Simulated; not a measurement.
**Stack of 1T-CdCl2 under 1T-ZnBr2, upper layer turned by 180° in a perpendicular field**

Wanted: the out-of-plane response of the stack of 1T-CdCl2 under 1T-ZnBr2, upper layer turned by 180°. A positive field points along +c.

Program: an electronic-structure code. Level of theory: plane-wave DFT, PBE-D3(BJ), built-in PAW. Results are calculated unless marked as measured.

## Step 1: The starting structure

The cell holds 6 atoms: 2 Cl, 1 Cd, 2 Br and 1 Zn. Cell: a = 3.612 Å, b = 3.612 Å, c = 46.565 Å, α = 90.0°, β = 90.0°, γ = 120.0°. Regions: layer 1: 1T-CdCl2, 3 atoms (2 Cl and 1 Cd); layer 2: 1T-ZnBr2, 3 atoms (2 Br and 1 Zn). Vacuum lies along c.

As a file:

```cif
data_structure
_symmetry_space_group_name_H-M 'P 1'
_symmetry_Int_Tables_number 1
_cell_length_a 3.6123
_cell_length_b 3.6123
_cell_length_c 46.5655
_cell_angle_alpha 90.000
_cell_angle_beta 90.000
_cell_angle_gamma 120.000
_cell_volume 526.21
loop_
_atom_site_label
_atom_site_type_symbol
_atom_site_fract_x
_atom_site_fract_y
_atom_site_fract_z
_atom_site_occupancy
Cl1 Cl 0.66667 0.33333 0.41662 1
Cd2 Cd 0.00000 0.00000 0.43583 1
Cl3 Cl 0.33333 0.66667 0.45503 1
Br4 Br 0.66667 0.33333 0.52268 1
Zn5 Zn 0.33333 0.66667 0.55303 1
Br6 Br 0.00000 0.00000 0.58338 1
```

## Step 2: Relaxing the slab

The starting cell is a guess, so the in-plane lattice and the atoms are relaxed first, with the slab cut off from its images along the normal.

Contents of input.yaml:

```yaml
crystal:
  lattice:
    - [3.612297, 0.0, 0.0]
    - [-1.8061485, 3.128340968, 0.0]
    - [0.0, 0.0, 46.5654871546]
  atoms:
    - { symbol: Cl, position: [0.6666666667, 0.3333333333, 0.4166175678] }
    - { symbol: Cd, position: [0.0, 0.0, 0.4358255101] }
    - { symbol: Cl, position: [0.3333333333, 0.6666666667, 0.4550334524] }
    - { symbol: Br, position: [0.6666666667, 0.3333333333, 0.5226801193] }
    - { symbol: Zn, position: [0.3333333333, 0.6666666667, 0.5530312758] }
    - { symbol: Br, position: [0.0, 0.0, 0.5833824322] }
  periodic: [true, true, false]
kpoints:
  mp_grid: { grid: [12, 12, 1] }
hamiltonian:
  xc: pbe
  dispersion: d3bj
scf:
  occupations: { method: fermi_dirac, width: 0.05 }
  convergence: { dr2_threshold: 1.0e-09 }
relax:
  f_tol: 0.004
  max_steps: 90
  cell: {}
output:
  write_potential: true
  write_density: true
  volumetric_format: npy
```

Command:

```
> dft run input.yaml --threads 4 --pin off --max-ram 8192MiB --backend cpu --events-out ev --progress --plain --runs-dir out
```

Numbers of over 12 decimals in the logs are rounded to 6 here.

Log:

```text
Warning: relax.cell: scf.convergence.dr2_threshold = 1e-9 eV is looser than the 1.90106518565e-10 eV advised for a relaxation that steers and ends on the stress (1e-10 eV for each atom of the cell: 6, times the square of relax.cell.stress_2d_tol = 0.05 N/m over 17.8 Å (the atoms' height at the walk's start and 5 Å past either face), 2.814e-2 GPa, over a crystal's default 0.05). What an SCF threshold leaves in a stress goes as its square root, and in the free energy as the threshold itself, and one threshold admits the most on a small cell: [figures from the program's tests cut] Set scf.convergence.dr2_threshold to 1.90106518565e-10 eV or tighter. [rest of the remark cut]
Engine: dft, aarch64-unknown-linux-gnu
Pseudopotentials: kind: paw
Pseudopotential: Cl, paw, valence charge 7, recommended cutoff 420 eV (normal), Cl.paw
Pseudopotential: Cd, paw, valence charge 20, recommended cutoff 420 eV (normal), Cd.paw
Pseudopotential: Br, paw, valence charge 7, recommended cutoff 420 eV (normal), Br.paw
Pseudopotential: Zn, paw, valence charge 12, recommended cutoff 420 eV (normal), Zn.paw
Functional definition: PBE
  parameter kappa = 0.804
  parameter beta = 0.066725
  exchange = pbe_x(kappa = kappa, mu = beta*pi^2/3)
  correlation = pbe_c(beta = beta)
Crystal: 6 atoms, lattice volume = 526.213 Å³
Basis set: ecut = 420 eV, 10151 PW (Γ), exchange–correlation on 50×50×640 points (8 copies of the dense FFT grid, shifted against one another)
Bands: 36, of which v1, the nominal top of the filled ones, is band 30 counted from 1 (29 counted from 0)
Symmetry: 6 space group operations
Space group: P3m1 (ITA 156), of the structure as read, at distance tolerance 8.1e-5 Å
k-points: 19 of 144 (time reversal used)
Non-local potential: Cl, projectors of the file, l = 0: 2, l = 1: 2, l = 2: 2
Non-local potential: Cd, projectors of the file, l = 0: 3, l = 1: 2, l = 2: 2, l = 3: 1
Non-local potential: Br, projectors of the file, l = 0: 2, l = 1: 2, l = 2: 2
Non-local potential: Zn, projectors of the file, l = 0: 2, l = 1: 2, l = 2: 3, l = 3: 1
PAW form: soft (Blöchl's): semilocal exchange-correlation on the pseudo side does not see the compensation charge
PAW one-centre angular grid: Cl, 110 points (default); XC on 64 Gauss nodes
PAW one-centre angular grid: Cd, 590 points (default); XC on 64 Gauss nodes
PAW one-centre angular grid: Br, 110 points (default); XC on 64 Gauss nodes
PAW one-centre angular grid: Zn, 590 points (default); XC on 64 Gauss nodes
Initial density: superposition of atomic densities (neutral atoms: chi_scale 0, normalization atom), corrected by the library's trained network
Initial wavefunctions: pseudopotential atomic-orbital guess
Functional: x = pbe(κ = 0.804, μ = 0.219515), c = pbe(β = 0.066725)
SCF iter   1: F=—  HF=-19301.097347 eV  |F-HF|=—  |Δ(HF+E_count)|=         —  Δρ=1.41e-3  dr2=1.23e-2  ethr=1.77e-3  ⟨swp⟩=19.6  Hψ=5996  notcnv=0  defer=5
preconditioner: auto → Resta (q_TF=auto, 1.900 Å⁻¹)  ε∞=1.9  [insulator: Δε(μ)=3.278 eV  Ē_g=12.543 eV  σ=0.050 eV  W_gap=1.00  n_scr=28 (ndim 8)  ℏωp=11.7 eV  f_vac=0.756  D(μ)=0.00/eV (n_scr^D=0)  ε∞_Penn≈1.9  vacuum switching on, ρ_ref=1.1e-2 e/Å³]
SCF iter   2: F=—  HF=-19301.094027 eV  |F-HF|=—  |Δ(HF+E_count)|=   3.32e-3  Δρ=5.38e-4  dr2=1.14e-3  ethr=2.04e-5  ⟨swp⟩=4.1  Hψ=2317  notcnv=0  defer=33
SCF iter   3: F=—  HF=-19301.094155 eV  |F-HF|=—  |Δ(HF+E_count)|=   1.28e-4  Δρ=2.39e-4  dr2=2.53e-4  ethr=1.90e-6  ⟨swp⟩=2.8  Hψ=1266  notcnv=0  defer=33
SCF iter   4: F=—  HF=-19301.094382 eV  |F-HF|=—  |Δ(HF+E_count)|=   2.28e-4  Δρ=5.92e-5  dr2=4.96e-5  ethr=4.22e-7  ⟨swp⟩=2.8  Hψ=1500  notcnv=0  defer=33
SCF iter   5: F=—  HF=-19301.094373 eV  |F-HF|=—  |Δ(HF+E_count)|=   9.96e-6  Δρ=2.07e-5  dr2=3.94e-6  ethr=8.26e-8  ⟨swp⟩=3.0  Hψ=1446  notcnv=0  defer=33
SCF iter   6: F=—  HF=-19301.094473 eV  |F-HF|=—  |Δ(HF+E_count)|=   1.00e-4  Δρ=9.02e-6  dr2=4.89e-7  ethr=6.57e-9  ⟨swp⟩=3.1  Hψ=1457  notcnv=0  defer=33
SCF iter   7: F=—  HF=-19301.094473 eV  |F-HF|=—  |Δ(HF+E_count)|=   2.99e-7  Δρ=3.29e-6  dr2=1.27e-7  ethr=8.15e-10  ⟨swp⟩=3.2  Hψ=1528  notcnv=0  defer=33
SCF iter   8: F=—  HF=-19301.094473 eV  |F-HF|=—  |Δ(HF+E_count)|=   2.75e-8  Δρ=8.58e-7  dr2=3.30e-9  ethr=2.12e-10  ⟨swp⟩=2.4  Hψ=1140  notcnv=0  defer=33
SCF iter   9: F=-19301.094473 eV  HF=-19301.094473 eV  |F-HF|=1.95e-9  |Δ(HF+E_count)|=   1.94e-8  Δρ=2.98e-7  dr2=4.16e-10  ethr=1.67e-12  ⟨swp⟩=13.4  Hψ=6644  notcnv=0
SCF 1 converged in 9 iterations: F = -19301.094473 eV  dr2 = 4.16e-10
  greatest PAW one-centre occupation: 1.000 electrons in one spin orbital (limit 2), on the Cd atom at site 1 (counted from 0), in its partial waves of l = 1
relax step   1: F+E_penalty+E_count = -19301.09447288 eV  Δ(F+E_penalty+E_count) = +0.000e0 eV  max|allowed force component| = 7.541e0 eV/Å  Δτ_max = 0.0000 Å  P = +38.616 N/m  Ω = 526.213 Å³  fix = [c, alpha, beta]  reactions: c +0.000 N/m  (9 SCF iters, accepted)
Crystal: 6 atoms, lattice volume = 538.866 Å³
Basis set: ecut = 420 eV, 10355 PW (Γ), exchange–correlation on 50×50×640 points (8 copies of the dense FFT grid, shifted against one another)
Initial density: handed on by an earlier stage of this run
Initial wavefunctions: those handed on with the density
iter 1 solved again at ethr=1.21e-4 eV; its pass at ethr=3.10e-3 eV (dr2=7.25e-2 eV) is discarded
SCF iter   1: F=—  HF=-19303.932743 eV  |F-HF|=—  |Δ(HF+E_count)|=         —  Δρ=3.57e-3  dr2=7.35e-2  ethr=1.21e-4  ⟨swp⟩=3.7  Hψ=5099  notcnv=0
preconditioner: auto → Resta (q_TF=auto, 1.892 Å⁻¹)  ε∞=1.9  [insulator: Δε(μ)=3.609 eV  Ē_g=12.260 eV  σ=0.050 eV  W_gap=1.00  n_scr=28 (ndim 8)  ℏωp=11.5 eV  f_vac=0.752  D(μ)=0.00/eV (n_scr^D=0)  ε∞_Penn≈1.9  vacuum switching on, ρ_ref=1.1e-2 e/Å³]
SCF iter   2: F=—  HF=-19303.912400 eV  |F-HF|=—  |Δ(HF+E_count)|=   2.03e-2  Δρ=1.60e-3  dr2=5.78e-3  ethr=1.21e-4  ⟨swp⟩=3.5  Hψ=1241  notcnv=0  defer=1
SCF iter   3: F=—  HF=-19303.911494 eV  |F-HF|=—  |Δ(HF+E_count)|=   9.06e-4  Δρ=5.50e-4  dr2=8.27e-4  ethr=9.63e-6  ⟨swp⟩=2.3  Hψ=1274  notcnv=0  defer=3
SCF iter   4: F=—  HF=-19303.911598 eV  |F-HF|=—  |Δ(HF+E_count)|=   1.03e-4  Δρ=1.37e-4  dr2=2.96e-4  ethr=1.38e-6  ⟨swp⟩=3.4  Hψ=1536  notcnv=0  defer=3
SCF iter   5: F=—  HF=-19303.911542 eV  |F-HF|=—  |Δ(HF+E_count)|=   5.60e-5  Δρ=5.11e-5  dr2=1.24e-5  ethr=4.93e-7  ⟨swp⟩=2.5  Hψ=1165  notcnv=0  defer=3
SCF iter   6: F=—  HF=-19303.911536 eV  |F-HF|=—  |Δ(HF+E_count)|=   5.48e-6  Δρ=1.95e-5  dr2=3.36e-6  ethr=2.07e-8  ⟨swp⟩=3.0  Hψ=1445  notcnv=0  defer=3
[...]
relax step   7: F+E_penalty+E_count = -19305.87828847 eV  Δ(F+E_penalty+E_count) = -9.850e-4 eV  max|allowed force component| = 2.736e-2 eV/Å  Δτ_max = 0.0242 Å  P = +0.032 N/m  Ω = 579.825 Å³  energy of the carried Pulay correction = -3.979e-3 eV  fix = [c, alpha, beta]  reactions: c +0.000 N/m  (8 SCF iters, accepted)
[...]
relax step   8: F+E_penalty+E_count = -19305.87847322 eV  Δ(F+E_penalty+E_count) = -1.847e-4 eV  max|allowed force component| = 7.389e-3 eV/Å  Δτ_max = 0.0148 Å  P = -0.004 N/m  Ω = 579.809 Å³  energy of the carried Pulay correction = -3.978e-3 eV  fix = [c, alpha, beta]  reactions: c -0.000 N/m  (8 SCF iters, accepted)
[...]
relax step   9: F+E_penalty+E_count = -19305.87847863 eV  Δ(F+E_penalty+E_count) = -5.413e-6 eV  max|allowed force component| = 3.268e-3 eV/Å  Δτ_max = 0.0011 Å  P = -0.001 N/m  Ω = 579.809 Å³  energy of the carried Pulay correction = -3.978e-3 eV  fix = [c, alpha, beta]  reactions: c -0.000 N/m  (5 SCF iters, accepted)
Basis set: ecut = 420 eV, 11375 PW (Γ), exchange–correlation on 54×54×640 points (8 copies of the dense FFT grid, shifted against one another)
Initial wavefunctions: pseudopotential atomic-orbital guess (no wavefunctions were taken with the density)
iter 1 solved again at ethr=5.23e-6 eV; its pass at ethr=3.10e-3 eV (dr2=3.14e-3 eV) is discarded
SCF iter   1: F=—  HF=-19305.875014 eV  |F-HF|=—  |Δ(HF+E_count)|=         —  Δρ=2.27e-4  dr2=1.16e-5  ethr=5.23e-6  ⟨swp⟩=4.0  Hψ=7658  notcnv=0
eigensolver tolerance schedule: the retry pair's looser diagonalisation over-reported the residual by 270.66 of it (diagonalisation noise at 0.84 of the residual, at the tolerance the schedule requests for it); recorded, not acted on — ethr = c·dr2/N_el stays at c = 1.0e-1
preconditioner: auto → Resta (q_TF=auto, 1.869 Å⁻¹)  ε∞=1.9  [insulator: Δε(μ)=3.096 eV  Ē_g=11.525 eV  σ=0.050 eV  W_gap=1.00  n_scr=26 (ndim 8)  ℏωp=11.1 eV  f_vac=0.732  D(μ)=0.00/eV (n_scr^D=0)  ε∞_Penn≈1.9  vacuum switching on, ρ_ref=9.6e-3 e/Å³]
SCF iter   2: F=—  HF=-19305.879407 eV  |F-HF|=—  |Δ(HF+E_count)|=   4.39e-3  Δρ=1.24e-4  dr2=1.11e-5  ethr=1.93e-8  ⟨swp⟩=4.4  Hψ=2269  notcnv=0
SCF iter   3: F=—  HF=-19305.880903 eV  |F-HF|=—  |Δ(HF+E_count)|=   1.50e-3  Δρ=4.72e-5  dr2=7.08e-7  ethr=1.85e-8  ⟨swp⟩=2.2  Hψ=1040  notcnv=0
SCF iter   4: F=—  HF=-19305.881433 eV  |F-HF|=—  |Δ(HF+E_count)|=   5.30e-4  Δρ=4.47e-6  dr2=4.56e-8  ethr=1.18e-9  ⟨swp⟩=3.1  Hψ=1524  notcnv=0
SCF iter   5: F=—  HF=-19305.881438 eV  |F-HF|=—  |Δ(HF+E_count)|=   5.19e-6  Δρ=1.75e-6  dr2=3.55e-9  ethr=7.60e-11  ⟨swp⟩=2.3  Hψ=1289  notcnv=0
iter 6 met the thresholds in force, and the SCF goes on: an eigenvalue changes by 1.72 meV, over its tolerance of 1.11 meV (output.eigenvalues, Limitations)
SCF iter   6: F=-19305.881440 eV  HF=-19305.881440 eV  |F-HF|=7.73e-7  |Δ(HF+E_count)|=   1.68e-6  Δρ=7.06e-7  dr2=4.61e-10  ethr=1.67e-12  ⟨swp⟩=20.9  Hψ=6736  notcnv=0
SCF iter   7: F=-19305.881440 eV  HF=-19305.881440 eV  |F-HF|=9.18e-8  |Δ(HF+E_count)|=   6.82e-7  Δρ=1.52e-7  dr2=5.99e-11  ethr=1.00e-12  ⟨swp⟩=9.3  Hψ=5017  notcnv=0
SCF 10 converged in 7 iterations: F = -19305.881440 eV  dr2 = 5.99e-11
relax step  10: F+E_penalty+E_count = -19305.88144047 eV  Δ(F+E_penalty+E_count) = -2.962e-3 eV  max|allowed force component| = 3.266e-3 eV/Å  Δτ_max = 0.0000 Å  P = -0.020 N/m  Ω = 579.809 Å³  fix = [c, alpha, beta]  reactions: c -0.000 N/m  stress off target by 2.00e-2 N/m on what of the cell is left free  SCF on the basis re-selected at this cell (its energy is not comparable with the rows above)  (7 SCF iters)
basis re-selected at this cell: Δ(F+E_penalty+E_count) = -2.962e-3 eV, ΔP = -0.019 N/m vs the last step (what re-selecting the basis moved, of the pressure what is left beyond the Pulay correction that the steps carried, after the strain that the cell walked since its last selection, with what the two solves' SCF thresholds leave and, on support functions, any second-order correction that the steps lacked; it is no measure of the basis error at this ecutwfc). The dense FFT grid was sized anew with the basis: this SCF ran on 27×27×320 points, the steps before it on 25×25×320, so part of this shift can come from that change (see relax.cell in the input reference). [rest of the remark cut]
WARN: The input density's exchange-correlation potential varies sharply where the density is thin. Do not read a vacuum level from v_tot or v_xc, or from such a field of the output density. On a cell that repeats whose density bears no net charge and no dipole along the vacuum's axis use v_es (v_loc + v_h of the components); under efield.dipole_correction with no amplitude use v_es + v_field, which holds any external [...]
SCF converged after 7 iterations
an eigenvalue changed by more than its tolerance at an iteration that met the thresholds in force, so the SCF went on 1 time: the last check found none over its tolerance
Free energy (F): -19305.881440 eV
Harris-Foulkes:  -19305.881440 eV  (|F-HF|=9.18e-8)
Internal energy: -19305.881440 eV  (E = F + TS)
E sigma→0 (E₀):  -19305.881440 eV
Fermi energy:    -5.477337 eV
--- Per-component energies (eV) ---
  E_band       = -1278.467213
  E_kinetic    = 1223.322222
  E_local      = -215684.055666  (includes V_loc(G=0)·N_el)
  E_nonlocal   = 851.809783
  E_hartree    = 107008.193812
  E_xc         = -1054.166688
  E_vxc        = -720.962701  (∫ρ·V_xc dr)
  E_paw        = -11729.629434  (= ΣΔE_a)
  E_vpaw       = -964.966615  (= ΣTr[D̂ρ^β])
  E_aug_tail   = -0.000165  (compensation charges beyond the density's cutoff)
  E_ewald      = 100079.973996
  E_disp       = -1.329301  (pairwise vdW)
  E_smearing   = -0.000000  (= −TS)
  E_closure    = -0.000000  (closes the sum)
  Σ components = -19305.881440   (vs F -19305.881440, Δ=0.00e0)
--- Forces (eV/Å), atoms counted from 1 ---
  atom   1  Cl     0.00000000    -0.00000000     0.00313090
  atom   2  Cd     0.00000000     0.00000000    -0.00326629
  atom   3  Cl     0.00000000     0.00000000     0.00015026
  atom   4  Br     0.00000000     0.00000000     0.00071871
  atom   5  Zn     0.00000000    -0.00000000     0.00182581
  atom   6  Br    -0.00000000    -0.00000000    -0.00255965
  max |Σ_I F_I| component: 2.56e-7 eV/Å
--- 2D stress c σ (N/m, compression-positive) ---
       -0.020028       0.000000      -0.000000
        0.000000      -0.020028      -0.000000
       -0.000000      -0.000000      -0.000000
  P = ½ c Tr σ = -0.0200 N/m
--- Band table (eV; the first three rows and the last of 19) ---
  k-point 0: bands = [... 26 lower, -7.3889, -7.3889, -7.1268, -7.1268, -4.0003, -3.3194, -1.6040 (-1.6040°), -1.5519 (-1.5519°), ... 2 higher]
  k-point 1: bands = [... 26 lower, -7.6535, -7.5188, -7.3153, -7.0981, -3.7747, -3.1170, -1.3568 (-1.3568°), -1.2334 (-1.2334°), ... 2 higher]
  k-point 2: bands = [... 26 lower, -7.7990, -7.7845, -7.5888, -7.0970, -3.3173, -2.7816, -0.8545 (-0.8545°), -0.7261 (-0.7261°), ... 2 higher]
  k-point 18: bands = [... 26 lower, -8.3501, -8.3204, -7.6112, -7.5877, -2.7505, -2.6130, 0.3190, 0.3876, ... 2 higher]
  ° read free of the cell's end (the report's vacuum.weakly_bound_levels)
--- Relaxed structure (9 steps of the walk, 9 accepted, 1 SCFs on fresh bases) ---
  F+E_penalty+E_count = -19305.88144047 eV   max|allowed force component| = 3.266e-3 eV/Å   (the final SCF, on the basis selected at the relaxed cell)
  cell:  # Å, volume = 579.8085 Å³
    - [3.791796, 0, 0]
    - [-1.895898, 3.283791, 0]
    - [0, 0, 46.5654871546]
  atoms:
    - { symbol: Cl, position: [0.666667, 0.333333, 0.397261] }
    - { symbol: Cd, position: [0, 0, 0.429155] }
    - { symbol: Cl, position: [0.333333, 0.666667, 0.460880] }
    - { symbol: Br, position: [0.666667, 0.333333, 0.528155] }
    - { symbol: Zn, position: [0.333333, 0.666667, 0.559717] }
    - { symbol: Br, position: [0, 0, 0.591402] }
```

Run time: 3.1 min. Hardware: 4 threads of Arm Neoverse N1, shared host; peak memory 1.1 GiB; 12 min of CPU time.

Step by step:

```
step  energy less that of the first step (eV)  largest force component (eV/Å)  volume (Å³)
   1                                   0.0000                          7.5411       526.21
   2                                  -2.8171                          4.3556       538.87
   3                                  -4.1458                          2.0952       547.68
   4                                  -4.6322                          0.7430       560.53
   5                                  -4.7656                          0.2331       574.15
   6                                  -4.7828                          0.0765       580.03
   7                                  -4.7838                          0.0274       579.83
   8                                  -4.7840                          0.0074       579.81
   9                                  -4.7840                          0.0033       579.81
 10*                                  -4.7870                          0.0033       579.81
```

Relaxation steps marked * repeat the geometry before them on a plane-wave basis chosen anew for their cell, so energy and pressure can jump there.

The run keeps the 6 symmetry operations that it works with, so distortions that break them were not tested.

```
cell as run  before  after  change
      a (Å)   3.612  3.792  +5.0 %
      b (Å)   3.612  3.792  +5.0 %
```

The atoms that moved most (Å, along periodic axes as changes of fractional coordinates times the final cell, across vacuum about the mean position):

| atom | dx | dy | dz | length |
| --- | --- | --- | --- | --- |
| Cl1 | 0.000 | 0.000 | -0.901 | 0.901 |
| Br6 | 0.000 | 0.000 | 0.373 | 0.373 |
| Zn5 | 0.000 | 0.000 | 0.311 | 0.311 |
| Cd2 | 0.000 | 0.000 | -0.311 | 0.311 |
| Cl3 | 0.000 | 0.000 | 0.272 | 0.272 |
| Br4 | 0.000 | 0.000 | 0.255 | 0.255 |

Final coordinates:

```xyz
6
Lattice="3.7918 0.0000 0.0000 -1.8959 3.2838 0.0000 0.0000 0.0000 46.5655" Properties=species:S:1:pos:R:3
Cl    1.8959    1.0946   18.4987
Cd    0.0000    0.0000   19.9838
Cl    0.0000    2.1892   21.4611
Br    1.8959    1.0946   24.5938
Zn    0.0000    2.1892   26.0635
Br    0.0000    0.0000   27.5389
```

Numbers from this step:

```
gap on the k-mesh : 3.097 eV
```

The lattice constant a goes from 3.612 to 3.792 Å.

(Continued in part 2 of 2.)

[Logs are printed without paths, hosts, clocks, repeated set-up lines and the standing remarks that a program may print on its own settings, such as how far it seeks lower states.]

[Hosts, paths, dates, database ids (printed as entryN), source tags and the programs' standing remarks are cut or masked in the printed files.]

[Maps of the electrostatic potential energy from the program leave out the sawtooth potential of an applied field or a dipole correction, so their vacuum need not be flat; planar profiles and work functions include it.]
